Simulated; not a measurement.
# Molecular dynamics of generalised stacking fault on (110) of a LiCl-LiBr solid solution (56 atoms), part 3 of 3

Aim: follow generalised stacking fault on (110) of a LiCl-LiBr solid solution (56 atoms) for a short time with forces from DFT, then look at structure and electrons in the last frame.

Kohn-Sham DFT, PBE, PAW (set soft_2), plane waves.

The cell: 28 Li, 10 Br and 18 Cl. The cell is under 6 Å thick along one periodic direction. The host structure and its lattice constant were typed by rule, without a check against the phase diagram.

So far. Step 3 (Dynamics started at 900 K): Over the second half of 86 fs the temperature averages 703 K, rising from about 589 to 830 K (means over the first and last quarter of that half). From first frame to last Li has the largest mean square displacement, 0.27 Å² at the end; the farthest move is 1.17 Å. The mean temperature of 703 K lies well off the 900 K of the input, so the thermostat hasn't yet brought the run to equilibrium. The run spans 0.09 ps, too short for its means to be equilibrium values.

**5. Single point at the last frame**

The last frame is solved again with fuller output, to read the electronic structure of a thermally displaced geometry.

Contents of input.yaml:

```yaml
crystal:
  lattice:
    - [7.44767, 0.0, 0.0]
    - [0.0, 5.2663, 0.0]
    - [1.2413, 0.0, 26.26686]
  atoms:
    - { symbol: Li, position: [0.86662, 0.0774, 0.99515] }
    - { symbol: Br, position: [0.765, 0.99351, 0.06999] }
    - { symbol: Li, position: [0.99697, 0.03473, 0.14653] }
    - { symbol: Cl, position: [0.67016, 0.00516, 0.22534] }
    [... 46 atom lines left out ...]
    - { symbol: Li, position: [0.67062, 0.53739, 0.63318] }
    - { symbol: Br, position: [0.40754, 0.48234, 0.70013] }
    - { symbol: Li, position: [0.64592, 0.53007, 0.7841] }
    - { symbol: Br, position: [0.3404, 0.49502, 0.83745] }
    - { symbol: Li, position: [0.61995, 0.61445, 0.91505] }
    - { symbol: Br, position: [0.34285, 0.46804, 0.98763] }
kpoints:
  mp_grid: { grid: [2, 3, 1] }
hamiltonian:
  xc: pbe
scf:
  occupations: { method: fermi_dirac, width: 0.025 }
output:
  forces: true
  stress: true
  populations: true
  dos:
    method: { smearing: { sigma: 0.08 } }
    de: 0.1
    projected: { site_lists: { Br: [Br], Cl: [Cl], Li: [Li] } }
  eigenvalues: true
  write_density: true
  write_potential: true
  volumetric_format: npy
```

Launch:

```bash
dft run input.yaml --threads 4 --pin off --max-ram 8192MiB --backend cpu --events-out ev --progress --plain --runs-dir out
```

Numbers of over 12 decimals in the logs are rounded to 6 here.

Log:

```text
[...]
Crystal: 56 atoms, lattice volume = 1030.230 Å³
Basis set: ecut = 420 eV, 20191 PW (Γ), exchange–correlation on 100×72×360 points (8 copies of the dense FFT grid, shifted against one another)
Bands: 196, of which v1, the nominal top of the filled ones, is band 140 counted from 1 (139 counted from 0)
Symmetry: 1 space group operations
[...]
k-points: 4 of 6 (time reversal used)
[...]
SCF iter   1: F=—  HF=-53084.637750 eV  |F-HF|=—  |Δ(HF+E_count)|=         —  Δρ=5.91e-4  dr2=3.21e-2  ethr=1.77e-3  ⟨swp⟩=9.0  Hψ=3987  notcnv=0  defer=114
[...]
SCF iter   8: F=-53084.626487 eV  HF=-53084.626487 eV  |F-HF|=3.71e-10  |Δ(HF+E_count)|=   5.47e-9  Δρ=7.12e-7  dr2=6.24e-9  ethr=3.57e-11  ⟨swp⟩=21.8  Hψ=6913  notcnv=0
SCF 1 converged in 8 iterations: F = -53084.626487 eV  dr2 = 6.24e-9
[...]
SCF converged after 8 iterations
Free energy (F): -53084.626487 eV
[...]
Internal energy: -53084.626487 eV  (E = F + TS)
E sigma→0 (E₀):  -53084.626487 eV
Fermi energy:    4.814874 eV
[...]
--- Forces (eV/Å), atoms counted from 1 ---
  atom   1  Li     0.27146790     0.20327448    -1.68884014
  atom   2  Br    -1.04447177    -0.12013832     1.54924195
  atom   3  Li    -0.60125914    -0.08398377    -0.43951295
  atom   4  Cl     0.18103287    -0.29024959    -0.23529604
  atom   5  Li    -0.19952765    -0.05196260    -0.26288928
  atom   6  Cl    -0.15221066    -0.00089502    -0.47634260
  atom   7  Li    -0.38324570     0.37364833    -0.00439507
  atom   8  Cl     0.00392595    -0.20333119     0.02036709
  atom   9  Li    -0.42595240     0.20555682    -0.55037359
  atom  10  Cl    -0.48517608    -0.34470489    -0.57741114
  atom  11  Li     0.83578283    -0.15653819     0.87801672
  atom  12  Cl    -0.01243806    -0.20557509     0.10371377
  atom  13  Li     0.04461791     0.19969849     0.16912538
  atom  14  Cl     0.01533309    -0.15224680    -0.11152318
[...]
atom  55  Li     0.00027352    -0.39580834     0.22284843
  atom  56  Br     0.66532766     0.57131839     0.07165801
  max |Σ_I F_I| component: 4.88e-5 eV/Å
--- Stress (GPa, compression-positive) ---
        2.614148       0.181725      -0.014848
        0.181725       2.128892       0.171194
       -0.014849       0.171194       3.648062
  P = ⅓ Tr σ = 2.7970 GPa (27.970 kbar)
--- Band table (eV) ---
[...]
--- Löwdin populations: 56 sites ---
  site symbol       q [e]
     0     Li      2.3309
     1     Br      7.5697
     2     Li      2.3370
[...]
55     Br      7.5404
  spilling = 0.006651 (of n_electrons = 280.000000)
```

Run time: 45 s. Hardware: 4 threads of Arm Neoverse V2, shared host; peak memory 2.9 GiB.

Read from the output:

```yaml
free_energy: -53084.6265 eV
free_energy_per_atom: -947.9398 eV/atom
scf_cycles: 8
pressure: 2.797 GPa
r_m_s_force_component: 0.4603 eV/Å
longest_force: 1.872 eV/Å
fermi_energy: 4.815 eV
spacing_of_highest_filled_and_lowest_empty_level: 4.461 eV
spilling_of_the_projection: 0.006651
```

Length of the force by element:

| element | coordination | atoms | mean length of the force (eV/Å) | spread | least | most |
| --- | --- | --- | --- | --- | --- | --- |
| Br | all | 10 | 1.07 | 0.508 | 0.514 | 1.87 |
| Cl | all | 18 | 0.581 | 0.369 | 0.159 | 1.48 |
| Li | all | 28 | 0.527 | 0.433 | 0.0644 | 1.72 |

Löwdin charges by element (they lack the spilled electrons, 0.033 e an atom on average):

| element | coordination | atoms | mean charge (e) | spread | least | most |
| --- | --- | --- | --- | --- | --- | --- |
| Br | all | 10 | -0.546 | 0.0094 | -0.570 | -0.538 |
| Cl | all | 18 | -0.629 | 0.0064 | -0.643 | -0.616 |
| Li | all | 28 | 0.666 | 0.0152 | 0.635 | 0.705 |

States in the cell by windows of 1 eV, zero at the Fermi level; the larger projections on atomic orbitals stand beside the total:

| from (eV) | to (eV) | total | Cl p | Br p | Li s |
| --- | --- | --- | --- | --- | --- |
| -10 | -7 | 0.0 | 0.0 | 0.0 | 0.0 |
| -7 | -6 | 5.2 | 4.1 | 0.6 | 0.4 |
| -6 | -5 | 42.2 | 26.6 | 12.1 | 2.7 |
| -5 | -4 | 50.7 | 35.3 | 13.0 | 1.5 |
| -4 | -3 | 53.1 | 30.2 | 21.6 | 0.5 |
| -3 | -2 | 16.8 | 7.0 | 9.6 | 0.1 |
| -2 | 2 | 0.0 | 0.0 | 0.0 | 0.0 |
| 2 | 3 | 1.6 | 0.1 | 0.0 | 0.7 |
| 3 | 4 | 16.2 | 0.5 | 0.3 | 6.1 |
| 4 | 5 | 32.9 | 0.7 | 0.5 | 10.5 |

The curve was stored every 0.10 eV, coarse against its broadening of 0.08 eV, so these counts are rough.

Between -26 and -10 eV lie 56 more states.

The stored curve holds about 224 of the 280 electrons; the rest, give or take the few that broadening carries across the Fermi level, lie in deeper levels below its range.

The levels nearest the highest filled one (over half full), pooled over k-points and spins:

| level less the highest filled one (eV) | occupation |
| --- | --- |
| -0.337 | 2 |
| -0.322 | 2 |
| -0.296 | 2 |
| -0.249 | 2 |
| -0.0909 | 2 |
| 0 | 2 |
| 4.46 | 0 |
| 4.86 | 0 |
| 5.06 | 0 |
| 5.21 | 0 |
| 5.31 | 0 |
| 5.32 | 0 |

Electrostatic potential energy in the ca plane at fractional y = 0.002, with atoms of Br and Li and Cl within 0.2 Å of it. With pseudopotentials it is smooth inside the atoms' cores, unlike the true potential.

Ten even steps from '0' (-45 eV) to '9' (8 eV), each cell a mean:
```
98644799999854689999878999999998888999999988
99644799999854689998545899999997447999999975
99877899999987899998424799999996225899999974
99999998899999999998656899999997446899999986
69999984358999998657888999988898778998889998
38999950016999985103899999732589999985247999
38999950005999983001799999400169999971004899
69999972127999985002799999400059999971004899
99999998779999998547999999731379999985236999
97679999999998999999999999987899999998889999
84348999999865789999999878999998678999999999
84247999999854589999998535899996336999999876
86568999999875789999998523799996336899999743
99889998899988899999998655899998667999999732
89999963479999987679999888999999889986579865
79999820038999973126999999975579999840037988
79999710027999950004899999851148999820016999
89999841148999961005999999840038999840027999
99999987789999986347999999963258999985469999
99867899999876899889999999998789999999999999
```
Columns run along c (16.0 Å, from fractional 0.39 to 1.00 of the cell; values clipped at the 3rd and 97th percentile), rows up along a (7.4 Å). Atoms in or near the plane, at fractional coordinates: Cl at (0.50, 0.68), Cl at (0.64, 0.66), Li at (0.68, 0.87), Cl at (0.78, 0.63), Li at (0.84, 0.86), Li at (0.99, 0.33), Li at (0.42, 0.43), Cl at (0.49, 0.18), Cl at (0.63, 0.15), Li at (0.73, 0.37), Li at (0.84, 0.38), Cl at (0.91, 0.16).

Valence density in the ca plane at fractional y = 0.002, with atoms of Br and Li and Cl within 0.2 Å of it. It is the smooth field of the valence electrons, not physical close to the nuclei.

Ten steps, logarithmic in the rise over the least value, from '0' (0.0 e/Å³) to '9' (6.4 e/Å³), each cell a mean:
```
00112221148831111111798311110048831111016861
42234432113300011001798311111037731111014651
63456654210000112111354122332112311222111211
43465565310001244431101235554210123444321001
13565355420012466653101356776421135666531012
12456565310013676664211357566521136666642113
01345554210013663664211356666521136646642124
00123432100013566764211246666421135677642113
00011211000112456543221124454310023555421012
00000000003541233332674112222342011233211111
00011111016972111113897101112797200111102541
10123332114762000001575111112798200000004761
62245554311221111000121233322465111221102541
62356565421112333210002345543211123443210112
32456346531124565421012466664211245666421123
12356456531135677631013564465311256667531125
01245665421136756642113565465311256557531135
00124444311235767642112456664211246776531135
00012222125534566531011345543211134555321124
00001111159842344321243222321114422333212432
```
Columns run along c (16.0 Å, from fractional 0.00 to 0.61 of the cell), rows up along a (7.4 Å). Atoms in or near the plane, at fractional coordinates: Br at (0.07, 0.76), Li at (0.15, 0.00), Cl at (0.23, 0.67), Li at (0.29, 0.93), Cl at (0.37, 0.69), Cl at (0.50, 0.68), Br at (0.08, 0.25), Cl at (0.21, 0.16), Li at (0.29, 0.46), Br at (0.35, 0.19), Li at (0.42, 0.43), Cl at (0.49, 0.18).

Mean Löwdin charges: Br -0.55, Cl -0.63, Li +0.67 e (they miss 0.67 % of the electrons, so they add up to more than the cell's charge).

The surroundings of Br2, which bears the longest force, nearest first, numbered as they follow in the input and with coordinates relative to it.

| atom | x | y | z | distance (Å) | bonds | Löwdin charge (e) | Fx | Fy | Fz (eV/Å) |
| --- | --- | --- | --- | --- | --- | --- | --- | --- | --- |
| Br2 | 0.00 | 0.00 | 0.00 | 0.00 | 3 | -0.57 | -1.04 | -0.12 | 1.55 |
| Li1 | 0.66 | 0.44 | -1.97 | 2.12 | 5 | 0.67 | 0.27 | 0.20 | -1.69 |
| Li43 | -1.28 | -2.29 | -0.28 | 2.63 | 4 | 0.66 | 0.20 | -0.07 | 0.13 |
| Li3 | 1.82 | 0.22 | 2.01 | 2.72 | 5 | 0.66 | -0.60 | -0.08 | -0.44 |
| Li17 | -2.22 | -0.23 | 2.28 | 3.19 | 5 | 0.65 | -0.02 | 0.03 | 0.09 |
| Cl42 | 0.68 | -2.33 | -2.17 | 3.25 | 6 | -0.62 | 0.10 | -0.58 | -0.15 |
| Li43 | -1.28 | 2.98 | -0.28 | 3.25 | 4 | 0.66 | 0.20 | -0.07 | 0.13 |
| Cl30 | 1.23 | 2.52 | 2.07 | 3.49 | 5 | -0.64 | 0.48 | 0.10 | -0.11 |
| Li29 | 2.43 | -2.62 | -0.28 | 3.58 | 5 | 0.67 | -0.11 | 0.16 | 0.44 |
| Br16 | 3.60 | 0.00 | 0.17 | 3.61 | 5 | -0.55 | -0.33 | -0.39 | -0.18 |
| Li29 | 2.43 | 2.65 | -0.28 | 3.61 | 5 | 0.67 | -0.11 | 0.16 | 0.44 |
| Cl30 | 1.23 | -2.75 | 2.07 | 3.65 | 5 | -0.64 | 0.48 | 0.10 | -0.11 |
| Cl42 | 0.68 | 2.94 | -2.17 | 3.71 | 6 | -0.62 | 0.10 | -0.58 | -0.15 |

The column of bonds counts only the pairs Li-Cl within 3.06 Å, Li-Br within 3.12 Å; other neighbours, such as metal atoms beside each other in a compound, aren't counted, and periodic images can show an atom twice.

**6. A changed input**

The input is spoilt on purpose; the run shows how that looks.

This step: Kohn-Sham DFT, PBE+U, PAW (set soft_2), plane waves.

input.yaml, the sections that differ from step 5:

```yaml
hamiltonian:
  xc: pbe
  hubbard: { sites: [{ species: Cl, l: f, u_eff: 30.0 }] }
scf:
  occupations: { method: fermi_dirac, width: 0.025 }
  max_iter: 100
output:
  forces: true
# crystal, kpoints: as in step 5
```

Log:

```text
Error: inconsistent input (hamiltonian.hubbard.sites[].l, hamiltonian.hubbard.sites[].shell): the file of Cl doesn't list 4f, and it can't be added: PBE doesn't bind the shell 4f of the free atom, whose level lies at +1.14 eV. Type an atom or ion with it (hamiltonian.pseudopotentials.projection_atoms), take another file or name another shell
```

Elapsed: 0.07 s, on 4 threads; peak memory 0.08 GiB.

The input was rejected at the start.

The program's message: “Error: inconsistent input (hamiltonian.hubbard.sites[].l, hamiltonian.hubbard.sites[].shell): the file of Cl doesn't list 4f, and it can't be added: PBE doesn't bind the shell 4f of the free atom, who …”

The fault in the input: a U on a shell that isn't there (hamiltonian.hubbard.sites = [{"species": "Cl", "l": "f", "u_eff": 30.0}]). The fix is to take out hamiltonian.hubbard.sites.

**7. With scf.mixing.preconditioner = "local_kerker"**

Changed here: scf.mixing.preconditioner = "local_kerker".

This step: Kohn-Sham DFT, PBE, PAW (set soft_2), plane waves.

input.yaml, the sections that differ from step 6:

```yaml
hamiltonian:
  xc: pbe
scf:
  occupations: { method: fermi_dirac, width: 0.025 }
  mixing: { preconditioner: local_kerker }
output:
  forces: true
  stress: true
  populations: true
  dos:
    method: { smearing: { sigma: 0.15 } }
    de: 0.1
    projected: { site_lists: { Br: [Br], Cl: [Cl], Li: [Li] } }
  eigenvalues: true
# crystal, kpoints: as in step 6
```

Log:

```text
[...]
Crystal: 56 atoms, lattice volume = 1030.230 Å³
Basis set: ecut = 420 eV, 20191 PW (Γ), exchange–correlation on 100×72×360 points (8 copies of the dense FFT grid, shifted against one another)
Bands: 196, of which v1, the nominal top of the filled ones, is band 140 counted from 1 (139 counted from 0)
Symmetry: 1 space group operations
[...]
k-points: 4 of 6 (time reversal used)
[...]
SCF iter   1: F=—  HF=-53084.637750 eV  |F-HF|=—  |Δ(HF+E_count)|=         —  Δρ=5.91e-4  dr2=3.21e-2  ethr=1.77e-3  ⟨swp⟩=9.0  Hψ=3987  notcnv=0  defer=114
SCF iter   2: F=—  HF=-53084.631438 eV  |F-HF|=—  |Δ(HF+E_count)|=   6.31e-3  Δρ=3.50e-4  dr2=1.31e-2  ethr=1.15e-5  ⟨swp⟩=2.2  Hψ=1332  notcnv=0  defer=189
[...]
SCF iter   6: F=—  HF=-53084.626486 eV  |F-HF|=—  |Δ(HF+E_count)|=   3.58e-4  Δρ=7.24e-6  dr2=6.16e-7  ethr=2.60e-9  ⟨swp⟩=2.0  Hψ=1293  notcnv=0  defer=204
SCF iter   7: F=-53084.626487 eV  HF=-53084.626487 eV  |F-HF|=1.88e-8  |Δ(HF+E_count)|=   3.36e-7  Δρ=2.14e-6  dr2=6.22e-8  ethr=3.57e-11  ⟨swp⟩=17.5  Hψ=4972  notcnv=0
SCF 1 converged in 7 iterations: F = -53084.626487 eV  dr2 = 6.22e-8
[...]
SCF converged after 7 iterations
Free energy (F): -53084.626487 eV
[...]
Internal energy: -53084.626487 eV  (E = F + TS)
E sigma→0 (E₀):  -53084.626487 eV
Fermi energy:    4.814841 eV
[...]
Σ components = -53084.626487   (vs F -53084.626487, Δ=0.00e0)
--- Forces (eV/Å), atoms counted from 1 ---
  atom   1  Li     0.27146288     0.20327119    -1.68884152
  atom   2  Br    -1.04447614    -0.12013793     1.54923796
  atom   3  Li    -0.60125542    -0.08398005    -0.43950764
  atom   4  Cl     0.18103512    -0.29024946    -0.23529817
[...]
atom  56  Br     0.66532985     0.57132727     0.07164508
  max |Σ_I F_I| component: 3.49e-5 eV/Å
--- Stress (GPa, compression-positive) ---
        2.614156       0.181724      -0.014848
        0.181724       2.128904       0.171189
       -0.014849       0.171189       3.648062
  P = ⅓ Tr σ = 2.7970 GPa (27.970 kbar)
--- Band table (eV) ---
[...]
--- Löwdin populations: 56 sites ---
  site symbol       q [e]
     0     Li      2.3309
     1     Br      7.5697
     2     Li      2.3370
[...]
55     Br      7.5404
  spilling = 0.006651 (of n_electrons = 280.000000)
```

It took 40 s on 4 threads; peak memory 2.9 GiB.

Geometry and reference: those of the single point at the last frame.

Forces differ from those of the single point at the last frame by 0.011 meV/Å r.m.s., 0.0023 % of their size.

**8. What came out**

```
mean temperature, second half                    : 703.5 K
temperature swing, second half                   : 97.03 K
mean pressure, second half                       : 4.441 GPa
free energy per atom                             : -947.9398 eV/atom
density                                          : 2.63 g/cm³
pressure                                         : 2.797 GPa
r.m.s. force component                           : 0.4603 eV/Å
gap (highest filled to lowest empty level) : 4.461 eV
wall time of the 4 DFT runs                      : 8.8 min
```

What this shows: Over the second half of 86 fs the temperature averages 703 K, rising from about 589 to 830 K (means over the first and last quarter of that half). The mean temperature of 703 K lies well off the 900 K of the input, so the thermostat hasn't yet brought the run to equilibrium. The run spans 0.09 ps, too short for its means to be equilibrium values. Between filled and empty levels lie 4.46 eV on the run's k-points; the mesh holds the band edges only if they fold onto it, so the gap at this level can be narrower or closed, while semilocal functionals tend to narrow gaps against experiment.

Caveats: The dynamics ran on a 1×2×1 mesh and the single point on 2×3×1, so their forces and energies differ by that too. The pressure of 2.8 GPa is that of one thermal frame at a volume set beforehand, without the kinetic term.

[Logs are printed without paths, hosts, clocks, repeated set-up lines and the standing remarks that a program may print on its own settings, such as how far it seeks lower states.]

[Hosts, paths, dates, database ids (printed as entryN), source tags and the programs' standing remarks are cut or masked in the printed files.]
